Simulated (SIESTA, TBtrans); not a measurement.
## 21 atomic layers of ZnS(001), S-terminated, between Pt(100) leads (relaxed at zero bias, lead layers held): electron transport

Aim: how much does the transmission of 21 atomic layers of ZnS(001), S-terminated, between Pt(100) leads (relaxed at zero bias, lead layers held) hang on the level of theory, and what does each level cost? The current runs along the third cell vector; the first and last atoms are layers of the leads.

Calculated with SIESTA 5.4.2 and TBtrans 5.4.2; PBE, numerical atomic orbitals (DZP), PseudoDojo norm-conserving files converted to PSML; other levels are named step by step, in the first sound run; inputs show where later runs differ.

Most raw output is cut from this account.

## Step 1: Set-up

The cell holds 47 atoms: 26 Pt, 11 S and 10 Zn. Its edges and angles: a = 3.970 Å, b = 3.970 Å, c = 53.337 Å, α = 90.0°, β = 90.0°, γ = 90.0°. Regions: left electrode layer, 8 atoms (8 Pt); scattering region, 31 atoms (10 Pt, 11 S and 10 Zn); right electrode layer, 8 atoms (8 Pt). The structure's axis is c.

## Step 2: Relaxing the channel

Contact distances set the coupling to the leads, so they are relaxed before any transport step; the lead layers are held so that they stay copies of the electrode cell.

RELAX.fdf reads:

```
SystemLabel RELAX
NumberOfAtoms 47
NumberOfSpecies 3
%block ChemicalSpeciesLabel
  1 78 Pt
  2 16 S
  3 30 Zn
%endblock ChemicalSpeciesLabel
LatticeConstant 1.0 Ang
%block LatticeVectors
  3.970000 0.000000 0.000000
  0.000000 3.970000 0.000000
  0.000000 0.000000 53.336651
%endblock LatticeVectors
AtomicCoordinatesFormat Ang
%block AtomicCoordinatesAndAtomicSpecies
  0.000000 0.000000 0.992500 1
  1.985000 1.985000 0.992500 1
  1.985000 0.000000 2.977500 1
  0.000000 1.985000 2.977500 1
  0.000000 0.000000 4.962500 1
  1.985000 1.985000 4.962500 1
  1.985000 0.000000 6.947500 1
  0.000000 1.985000 6.947500 1
  0.000000 0.000000 8.932500 1
  1.985000 1.985000 8.932500 1
  1.985000 0.000000 10.917500 1
  0.000000 1.985000 10.917500 1
  0.000000 0.000000 12.420788 2
  1.985000 0.000000 13.746292 3
  1.985000 1.985000 15.071796 2
  0.000000 1.985000 16.397299 3
  0.000000 0.000000 17.722803 2
  1.985000 0.000000 19.048307 3
  1.985000 1.985000 20.373810 2
  0.000000 1.985000 21.699314 3
  0.000000 0.000000 23.024818 2
  1.985000 0.000000 24.350322 3
  1.985000 1.985000 25.675825 2
  0.000000 1.985000 27.001329 3
  0.000000 0.000000 28.326833 2
  1.985000 0.000000 29.652337 3
  1.985000 1.985000 30.977840 2
  0.000000 1.985000 32.303344 3
  0.000000 0.000000 33.628848 2
  1.985000 0.000000 34.954352 3
  1.985000 1.985000 36.279855 2
  0.000000 1.985000 37.605359 3
  0.000000 0.000000 38.930863 2
  1.985000 0.000000 40.434151 1
  0.000000 1.985000 40.434151 1
  0.000000 0.000000 42.419151 1
  1.985000 1.985000 42.419151 1
  1.985000 0.000000 44.404151 1
  0.000000 1.985000 44.404151 1
  0.000000 0.000000 46.389151 1
  1.985000 1.985000 46.389151 1
  1.985000 0.000000 48.374151 1
  0.000000 1.985000 48.374151 1
  0.000000 0.000000 50.359151 1
  1.985000 1.985000 50.359151 1
  1.985000 0.000000 52.344151 1
  0.000000 1.985000 52.344151 1
%endblock AtomicCoordinatesAndAtomicSpecies
XC.Functional GGA
XC.Authors PBE
PAO.BasisSize DZP
PAO.EnergyShift 0.01 Ry
PAO.SplitNorm 0.15
Mesh.Cutoff 200 Ry
ElectronicTemperature 1200 K
Spin non-polarized
MaxSCFIterations 100
SCF.MustConverge false
SCF.DM.Tolerance 0.001
SCF.H.Tolerance 0.01 eV
SCF.Mixer.Method Pulay
SCF.Mixer.Weight 0.1
SCF.Mixer.History 8
WriteMullikenPop 1
%block kgrid.MonkhorstPack
  3 0 0 0.0
  0 3 0 0.0
  0 0 1 0.0
%endblock kgrid.MonkhorstPack
MD.TypeOfRun Broyden
MD.Steps 14
MD.MaxForceTol 0.1 eV/Ang
MD.MaxDispl 0.15 Ang
Geometry.Must.Converge false
WriteForces true
WriteMDXmol true
%block Geometry.Constraints
  atom [1 -- 8]
  atom [40 -- 47]
%endblock Geometry.Constraints
```

Launch:

```bash
> OMP_NUM_THREADS=1 mpirun -n 4 siesta RELAX.fdf > relax.out
```

Run time: 22 min. Hardware: 4 MPI ranks of Intel Xeon Platinum 8259CL at 2.50GHz (Skylake/Cascade Lake), shared host; peak memory 1.1 GiB.

The steps of the relaxation:

```
step  energy less that of the first step (eV)
   1                                   0.0000
   2                                  -0.0692
   3                                  -0.1839
   4                                  -0.2220
   5                                  -0.2296
   6                                  -0.2437
```

The atoms that moved most (Å):

```csv
atom,dx,dy,dz,length
Pt12,0.000,0.000,0.128,0.128
Pt34,0.000,0.000,-0.125,0.125
Pt35,0.000,0.000,0.087,0.087
Pt11,0.000,0.000,-0.085,0.085
S13,0.000,0.000,0.070,0.070
S33,0.000,0.000,-0.069,0.069
Pt37,0.000,0.000,0.068,0.068
Pt10,0.000,0.000,-0.060,0.060
```

This step gave:

```yaml
free_energy: -152539.9232 eV
fermi_energy: -1.916 eV
orbitals: 827
largest_force_component_on_a_free_atom: 0.08728 eV/Å
geometry_steps: 7
```

The path lists 6 of the run's 7 geometries; the energy of the last one is missing from the table. From the first geometry to the last the energy changes by -0.250 eV.

## Step 3: One principal layer of the lead

This step: PBE, numerical atomic orbitals (DZP), PseudoDojo norm-conserving files converted to PSML; periodic bulk run (SIESTA 5.4.2).

System of this step: principal layer of the lead. The cell holds 8 atoms: 8 Pt. Cell: a = 3.970 Å, b = 3.970 Å, c = 7.940 Å, α = 90.0°, β = 90.0°, γ = 90.0°. The structure's axis is c.

The half-infinite leads enter through self-energies, which come from the Hamiltonian of one bulk principal layer. This run also gives the lead's Fermi level, to which the junction is matched.

ELEC.fdf reads:

```
SystemLabel ELEC
NumberOfAtoms 8
NumberOfSpecies 3
%block ChemicalSpeciesLabel
  1 78 Pt
  2 16 S
  3 30 Zn
%endblock ChemicalSpeciesLabel
LatticeConstant 1.0 Ang
%block LatticeVectors
  3.970000 0.000000 0.000000
  0.000000 3.970000 0.000000
  0.000000 0.000000 7.940000
%endblock LatticeVectors
AtomicCoordinatesFormat Ang
%block AtomicCoordinatesAndAtomicSpecies
  0.000000 0.000000 0.992500 1
  1.985000 1.985000 0.992500 1
  1.985000 0.000000 2.977500 1
  0.000000 1.985000 2.977500 1
  0.000000 0.000000 4.962500 1
  1.985000 1.985000 4.962500 1
  1.985000 0.000000 6.947500 1
  0.000000 1.985000 6.947500 1
%endblock AtomicCoordinatesAndAtomicSpecies
XC.Functional GGA
XC.Authors PBE
PAO.BasisSize DZP
PAO.EnergyShift 0.01 Ry
PAO.SplitNorm 0.15
Mesh.Cutoff 300 Ry
ElectronicTemperature 300 K
Spin non-polarized
MaxSCFIterations 200
SCF.MustConverge true
SCF.DM.Tolerance 0.0001
SCF.H.Tolerance 0.001 eV
SCF.Mixer.Method Pulay
SCF.Mixer.Weight 0.05
SCF.Mixer.History 10
WriteMullikenPop 1
%block kgrid.MonkhorstPack
  6 0 0 0.0
  0 6 0 0.0
  0 0 12 0.0
%endblock kgrid.MonkhorstPack
Diag.ParallelOverK true
TS.HS.Save true
TS.DE.Save true
```

Launch:

```bash
> OMP_NUM_THREADS=1 mpirun -n 4 siesta ELEC.fdf > periodic.lead.out
```

Run time: 59 s. Hardware: 4 MPI ranks; peak memory 0.86 GiB.

Numbers from this step:

* free energy: -28419.8582 eV
* Fermi energy: -2.048 eV
* orbitals: 152
* largest coupling past the next principal layer: 0 eV

SIESTA lists orbital radii in bohr. The longest on the lead's atoms, 6.39 bohr, is 3.38 Å, so two such orbitals overlap up to 6.77 Å; the nearest atoms of layers two apart are 10.12 Å apart. The projectors of the pseudopotentials let the Hamiltonian reach a little farther than the overlap.

A principal layer may touch only the next one. The stored Hamiltonian has no element past the next layer.

## Step 4: Self-consistent junction, 0 V, case PBE, DZP, periodic

This step: PBE, numerical atomic orbitals (DZP), PseudoDojo norm-conserving files converted to PSML; periodic run of the junction (SIESTA 5.4.2).

System of this step: 21 atomic layers of ZnS(001), S-terminated, between Pt(100) leads as built, then relaxed. The cell holds 47 atoms: 26 Pt, 11 S and 10 Zn. Cell: a = 3.970 Å, b = 3.970 Å, c = 53.337 Å, α = 90.0°, β = 90.0°, γ = 90.0°. Regions: left electrode layer, 8 atoms (8 Pt); scattering region, 31 atoms (10 Pt, 11 S and 10 Zn); right electrode layer, 8 atoms (8 Pt). The structure's axis is c.

The junction runs as a periodic cell, and its Hamiltonian is saved for the transmission.

DEV.fdf reads:

```
SystemLabel DEV
NumberOfAtoms 47
NumberOfSpecies 3
%block ChemicalSpeciesLabel
  1 78 Pt
  2 16 S
  3 30 Zn
%endblock ChemicalSpeciesLabel
LatticeConstant 1.0 Ang
%block LatticeVectors
  3.970000 0.000000 0.000000
  0.000000 3.970000 0.000000
  0.000000 0.000000 53.336651
%endblock LatticeVectors
AtomicCoordinatesFormat Ang
%block AtomicCoordinatesAndAtomicSpecies
  0.000000 0.000000 0.992500 1
  1.985000 1.985000 0.992500 1
  1.985000 0.000000 2.977500 1
  0.000000 1.985000 2.977500 1
  0.000000 0.000000 4.962500 1
  1.985000 1.985000 4.962500 1
  1.985000 0.000000 6.947500 1
  0.000000 1.985000 6.947500 1
  0.000000 -0.000000 8.957845 1
  1.985000 1.985000 8.872301 1
  1.985000 -0.000000 10.832809 1
  0.000000 1.985000 11.045120 1
  0.000000 -0.000000 12.491001 2
  1.985000 0.000000 13.794962 3
  1.985000 1.985000 15.095497 2
  -0.000000 1.985000 16.409685 3
  0.000000 -0.000000 17.725499 2
  1.985000 -0.000000 19.050102 3
  1.985000 1.985000 20.374061 2
  -0.000000 1.985000 21.700218 3
  -0.000000 0.000000 23.025123 2
  1.985000 0.000000 24.350481 3
  1.985000 1.985000 25.675977 2
  0.000000 1.985000 27.001687 3
  -0.000000 -0.000000 28.327471 2
  1.985000 0.000000 29.652051 3
  1.985000 1.985000 30.977578 2
  0.000000 1.985000 32.300776 3
  -0.000000 0.000000 33.625961 2
  1.985000 -0.000000 34.941681 3
  1.985000 1.985000 36.255627 2
  0.000000 1.985000 37.555201 3
  -0.000000 0.000000 38.861781 2
  1.985000 0.000000 40.309001 1
  0.000000 1.985000 40.521000 1
  0.000000 0.000000 42.399735 1
  1.985000 1.985000 42.486738 1
  1.985000 -0.000000 44.422179 1
  0.000000 1.985000 44.412964 1
  0.000000 0.000000 46.389151 1
  1.985000 1.985000 46.389151 1
  1.985000 0.000000 48.374151 1
  0.000000 1.985000 48.374151 1
  0.000000 0.000000 50.359151 1
  1.985000 1.985000 50.359151 1
  1.985000 0.000000 52.344151 1
  0.000000 1.985000 52.344151 1
%endblock AtomicCoordinatesAndAtomicSpecies
XC.Functional GGA
XC.Authors PBE
PAO.BasisSize DZP
PAO.EnergyShift 0.01 Ry
PAO.SplitNorm 0.15
Mesh.Cutoff 300 Ry
ElectronicTemperature 300 K
Spin non-polarized
MaxSCFIterations 200
SCF.MustConverge true
SCF.DM.Tolerance 0.0001
SCF.H.Tolerance 0.001 eV
SCF.Mixer.Method Pulay
SCF.Mixer.Weight 0.05
SCF.Mixer.History 10
WriteMullikenPop 1
%block kgrid.MonkhorstPack
  6 0 0 0.0
  0 6 0 0.0
  0 0 2 0.0
%endblock kgrid.MonkhorstPack
%block TS.Elecs
  Left
  Right
%endblock TS.Elecs
%block TS.Elec.Left
  HS ELEC.TSHS
  DM-init bulk
  chemical-potential Left
  semi-inf-direction -A3
  electrode-position 1
  bulk true
  Eta 0.0001 eV
  Out-of-core true
  tbt.Out-of-core false
%endblock TS.Elec.Left
%block TS.Elec.Right
  HS ELEC.TSHS
  DM-init bulk
  chemical-potential Right
  semi-inf-direction +A3
  electrode-position end -1
  bulk true
  Eta 0.0001 eV
  Out-of-core true
  tbt.Out-of-core false
%endblock TS.Elec.Right
%block TS.ChemPots
  Left
  Right
%endblock TS.ChemPots
%block TS.ChemPot.Left
  mu V/2
  contour.eq
    begin
      C-Left
      T-Left
    end
%endblock TS.ChemPot.Left
%block TS.Contour.C-Left
  part circle
  from -150.0 eV + V/2 to -10 kT + V/2
  points 40
  method g-legendre
%endblock TS.Contour.C-Left
%block TS.Contour.T-Left
  part tail
  from prev to inf
  points 10
  method g-fermi
%endblock TS.Contour.T-Left
%block TS.ChemPot.Right
  mu -V/2
  contour.eq
    begin
      C-Right
      T-Right
    end
%endblock TS.ChemPot.Right
%block TS.Contour.C-Right
  part circle
  from -150.0 eV - V/2 to -10 kT - V/2
  points 40
  method g-legendre
%endblock TS.Contour.C-Right
%block TS.Contour.T-Right
  part tail
  from prev to inf
  points 10
  method g-fermi
%endblock TS.Contour.T-Right
TS.Elecs.Neglect.Principal true
TS.Contours.Eq.Pole 2.5 eV
%block TS.Contours.nEq
  neq
%endblock TS.Contours.nEq
%block TS.Contour.nEq.neq
  part line
  from -|V|/2 - 5 kT to |V|/2 + 5 kT
  delta 0.02 eV
  method mid-rule
%endblock TS.Contour.nEq.neq
Diag.ParallelOverK true
SaveElectrostaticPotential true
DM.UseSaveDM true
SolutionMethod diagon
TS.HS.Save true
```

Launch:

```bash
> OMP_NUM_THREADS=1 mpirun -n 4 siesta DEV.fdf > periodic.scf0.out
```

Elapsed: 39 min, on 4 MPI ranks; peak memory 1.7 GiB.

Numbers from this step:

```
free energy  : -152538.3438 eV
Fermi energy : -1.888 eV
orbitals     : 827
lead step    : -0.008335 eV
```

This run is periodic; the leads' self-energies come in only at the next step. Counted from each run's Fermi level, the end layer's on-site energies lie 0.0083 eV from those of the bulk electrode, a small step on average.

## Step 5: T(E) at 0 V, case PBE, DZP, periodic

This step: PBE, numerical atomic orbitals (DZP), PseudoDojo norm-conserving files converted to PSML; Hamiltonian of the periodic cell between leads' self-energies (TBtrans 5.4.2).

T(E) comes from the Green function of the saved Hamiltonian with both leads attached, energy by energy.

TBT.fdf reads:

```
TS.Voltage 0 eV
TBT.HS DEV.TSHS
%block TBT.k
  8 0 0 0.0
  0 8 0 0.0
  0 0 1 0.0
%endblock TBT.k
%block TBT.Contour.line
  from -1.02 eV to 1.02 eV
  delta 0.04 eV
  method mid-rule
%endblock TBT.Contour.line
TBT.T.Bulk true
TBT.DOS.Gf true
TBT.T.Eig 3
TBT.Elecs.Eta 0.0001 eV
%include DEV.fdf
```

Launch:

```bash
> OMP_NUM_THREADS=1 mpirun -n 4 tbtrans TBT.fdf > periodic.tbt0.out
```

The job ended after 4.5 min (4 MPI ranks; peak memory 0.27 GiB).

This step gave:

* transmission at the Fermi level: 7.37e-5
* open channels of the lead: 4.058
* conductance: 7.72e-5 G₀
* conductance per area: 3.79e10 S/m²
* thermopower: -45.25 μV/K

One spin. Transmission against energy, zero at the Fermi level:

```csv
energy (eV),transmission
-1.000,1.5e-5
-0.920,1.4e-5
-0.800,1.4e-5
-0.720,1.4e-5
-0.600,1.4e-5
-0.520,1.5e-5
-0.440,1.7e-5
-0.320,2.1e-5
-0.240,2.6e-5
-0.160,3.5e-5
-0.040,6.0e-5
0.000,7.4e-5
0.040,8.9e-5
0.160,2.4e-4
0.240,5.9e-4
0.320,0.00204
0.440,0.0155
0.520,0.00693
0.600,0.00423
0.720,0.00434
0.800,0.00643
0.920,0.0204
1.000,0.0698
```

At the mean Fermi level; k in fractions of b1, b2. Transmission by k:

```csv
k1,k2,weight,t
-0.375,0,0.03125,7.25e-8
-0.25,0,0.03125,2.50e-7
-0.125,0,0.03125,2.53e-5
0,0,0.01562,0.004618
0.5,0,0.01562,6.47e-8
-0.375,0.125,0.03125,4.30e-11
-0.25,0.125,0.03125,8.96e-10
-0.125,0.125,0.03125,1.05e-7
0,0.125,0.03125,2.43e-5
0.125,0.125,0.03125,1.05e-7
0.25,0.125,0.03125,8.96e-10
0.375,0.125,0.03125,4.30e-11
0.5,0.125,0.03125,7.68e-11
-0.375,0.25,0.03125,2.23e-10
-0.25,0.25,0.03125,5.77e-9
-0.125,0.25,0.03125,8.16e-10
0,0.25,0.03125,2.42e-7
0.125,0.25,0.03125,8.16e-10
0.25,0.25,0.03125,5.77e-9
0.375,0.25,0.03125,2.23e-10
0.5,0.25,0.03125,8.56e-10
-0.375,0.375,0.03125,1.91e-8
-0.25,0.375,0.03125,1.97e-10
-0.125,0.375,0.03125,4.80e-11
0,0.375,0.03125,6.96e-8
0.125,0.375,0.03125,4.80e-11
0.25,0.375,0.03125,1.97e-10
0.375,0.375,0.03125,1.91e-8
0.5,0.375,0.03125,1.99e-12
-0.375,0.5,0.03125,4.97e-12
-0.25,0.5,0.03125,7.71e-10
-0.125,0.5,0.03125,8.34e-11
0,0.5,0.01562,6.21e-8
0.5,0.5,0.01562,4.38e-13
```

Mulliken DOS an atom, one spin over height of the atomic layer and energy from the Fermi level.

log10 of the mean of each cell in states/eV. Values, 12 rows by 16 columns:
```
-0.8 -1.0 -1.5 -1.7 -1.7 -1.7 -1.7 -1.7 -1.6 -1.7 -1.7 -1.8 -1.6 -1.2 -0.9 -0.7
-0.8 -1.1 -1.6 -2.0 -2.4 -2.7 -2.8 -2.8 -2.8 -2.7 -2.5 -2.2 -1.8 -1.2 -0.9 -0.8
-0.8 -1.0 -1.6 -2.1 -2.5 -2.8 -2.9 -2.9 -2.8 -2.8 -2.7 -2.3 -1.8 -1.2 -0.8 -0.8
-0.5 -0.7 -1.4 -1.9 -2.2 -2.3 -2.4 -2.4 -2.3 -2.3 -2.3 -2.1 -1.6 -0.9 -0.6 -0.6
-0.2 -0.5 -1.4 -2.0 -2.6 -2.9 -3.1 -3.2 -3.0 -3.0 -2.8 -2.2 -1.6 -0.8 -0.4 -0.3
-0.1 -0.5 -1.4 -2.0 -2.6 -3.1 -3.4 -3.6 -3.5 -3.2 -2.8 -2.2 -1.6 -0.8 -0.2 -0.1
 0.0 -0.5 -1.3 -2.0 -2.6 -3.2 -3.6 -3.9 -3.7 -3.4 -2.9 -2.2 -1.5 -0.8 -0.1  0.0
 0.0 -0.5 -1.3 -2.1 -2.7 -3.3 -3.8 -4.1 -3.9 -3.5 -3.0 -2.3 -1.5 -0.9 -0.1  0.0
-0.1 -0.6 -1.5 -2.2 -2.8 -3.4 -3.9 -4.2 -4.0 -3.6 -3.1 -2.4 -1.7 -1.0 -0.2 -0.1
-0.2 -0.6 -1.5 -2.3 -2.9 -3.5 -4.0 -4.3 -4.1 -3.7 -3.2 -2.6 -1.8 -1.0 -0.3 -0.2
-0.2 -0.6 -1.6 -2.4 -2.9 -3.5 -4.0 -4.2 -4.1 -3.7 -3.2 -2.6 -1.8 -1.1 -0.3 -0.2
-0.2 -0.7 -1.6 -2.4 -2.9 -3.5 -3.9 -4.2 -4.1 -3.7 -3.2 -2.6 -1.9 -1.1 -0.3 -0.3
```
Columns: height of the atomic layer (Å) from 8.92 to 44.4 (not evenly spaced); rows upwards: energy from the Fermi level (eV) from -1 to 1.

One spin. The open channels of the lead by energy, zero at the Fermi level:

```
energy (eV)  open channels of the lead
     -1.000                       4.00
     -0.960                       3.87
     -0.880                       3.87
     -0.840                       3.81
     -0.800                       3.62
     -0.720                       4.18
     -0.680                       3.93
     -0.640                       4.18
     -0.560                       4.06
     -0.520                       4.06
     -0.440                       4.49
     -0.400                       4.75
     -0.360                       4.81
     -0.280                       4.93
     -0.240                       5.18
     -0.200                       5.18
     -0.120                       5.12
     -0.080                       4.99
     -0.040                       4.80
      0.000                       4.06
      0.040                       4.01
      0.080                       3.32
      0.120                       3.17
      0.200                       2.20
      0.240                       2.20
      0.280                       2.14
      0.360                       2.14
      0.400                       2.14
      0.440                       1.94
      0.520                       1.64
      0.560                       1.64
      0.640                       1.64
      0.680                       1.64
      0.720                       1.64
      0.800                       1.76
      0.840                       1.76
      0.880                       1.89
      0.960                       1.76
      1.000                       1.77
```

One spin; device region. Density of states, device against energy, zero at the Fermi level; read off at these points:

```csv
energy (eV),"density of states, device (states/eV)"
-1.000,5.92
-0.960,7.31
-0.920,5.62
-0.800,7.12
-0.720,7.38
-0.640,7.40
-0.600,6.84
-0.520,6.66
-0.440,7.72
-0.320,9.22
-0.240,9.76
-0.200,10.8
-0.160,9.81
-0.040,11.1
0.000,8.56
0.040,8.70
0.160,8.32
0.240,5.63
0.320,4.86
0.440,2.61
0.520,2.12
0.600,1.98
0.720,1.89
0.800,1.94
0.920,2.06
1.000,2.22
```

The eigenchannel transmission by energy, zero at the Fermi level:

| energy (eV) | channel 1 | channel 2 |
| --- | --- | --- |
| -1.000 | 1.5e-5 | 2.5e-8 |
| -0.960 | 1.5e-5 | 2.2e-8 |
| -0.880 | 1.4e-5 | 2.0e-8 |
| -0.840 | 1.4e-5 | 1.8e-8 |
| -0.800 | 1.4e-5 | 1.4e-8 |
| -0.720 | 1.4e-5 | 7.1e-9 |
| -0.680 | 1.4e-5 | 4.5e-9 |
| -0.640 | 1.4e-5 | 2.9e-9 |
| -0.560 | 1.4e-5 | 6.6e-10 |
| -0.520 | 1.5e-5 | 5.5e-10 |
| -0.440 | 1.7e-5 | 5.0e-10 |
| -0.400 | 1.8e-5 | 5.2e-10 |
| -0.360 | 1.9e-5 | 5.0e-10 |
| -0.280 | 2.3e-5 | 4.6e-10 |
| -0.240 | 2.6e-5 | 4.9e-10 |
| -0.200 | 3.0e-5 | 7.2e-10 |
| -0.120 | 4.1e-5 | 7.3e-10 |
| -0.080 | 4.9e-5 | 7.2e-10 |
| -0.040 | 6.0e-5 | 6.9e-10 |
| 0.000 | 7.4e-5 | 8.0e-10 |
| 0.040 | 8.9e-5 | 9.0e-10 |
| 0.080 | 1.2e-4 | 1.0e-9 |
| 0.120 | 1.7e-4 | 1.2e-9 |
| 0.200 | 3.6e-4 | 1.7e-9 |
| 0.240 | 5.9e-4 | 1.9e-9 |
| 0.280 | 0.00104 | 2.0e-9 |
| 0.360 | 0.00461 | 2.8e-9 |
| 0.400 | 0.0109 | 3.3e-9 |
| 0.440 | 0.0155 | 4.0e-9 |
| 0.520 | 0.00693 | 5.9e-9 |
| 0.560 | 0.00507 | 7.3e-9 |
| 0.640 | 0.00392 | 1.1e-8 |
| 0.680 | 0.00397 | 1.4e-8 |
| 0.720 | 0.00434 | 1.8e-8 |
| 0.800 | 0.00643 | 3.1e-8 |
| 0.840 | 0.00866 | 4.2e-8 |
| 0.880 | 0.0125 | 5.7e-8 |
| 0.960 | 0.0496 | 1.1e-7 |
| 1.000 | 0.0698 | 1.6e-7 |

The conductance is 7.7e-5 G0. At the Fermi level one eigenchannel carries it, with T = 7.4e-5 (means over the transverse mesh). The thermopower is negative, since T(E) rises through the Fermi level. A single transverse k-point gives 98 % of T at the Fermi level, so the value hangs on the mesh. By hand: With G0 = 2e²/h = 77.48 µS, G = 7.7e-5 × 77.48 µS = 0.00598 µS, a resistance of 167 MΩ a cell. Mott's formula S = −(π²k²T/3e) d ln T/dE has the factor 7.33 µV/K × eV at 300 K; T(−0.05 eV) = 5.69e-5 and T(+0.05 eV) = 9.71e-5 give a slope of 5.34 per eV and S ≈ -39.1 µV/K, against -45.2 from the full integral. Per area that is a resistance of 26.4 Ω µm². The largest transmission lies at normal incidence, 0.0046.

[end of part 1 of 2]

[Logs are printed without paths, hosts, clocks, repeated set-up lines and the standing remarks that a program may print on its own settings, such as how far it seeks lower states.]

[Hosts, paths, dates, database ids (printed as entryN), source tags and the programs' standing remarks are cut or masked in the printed files.]
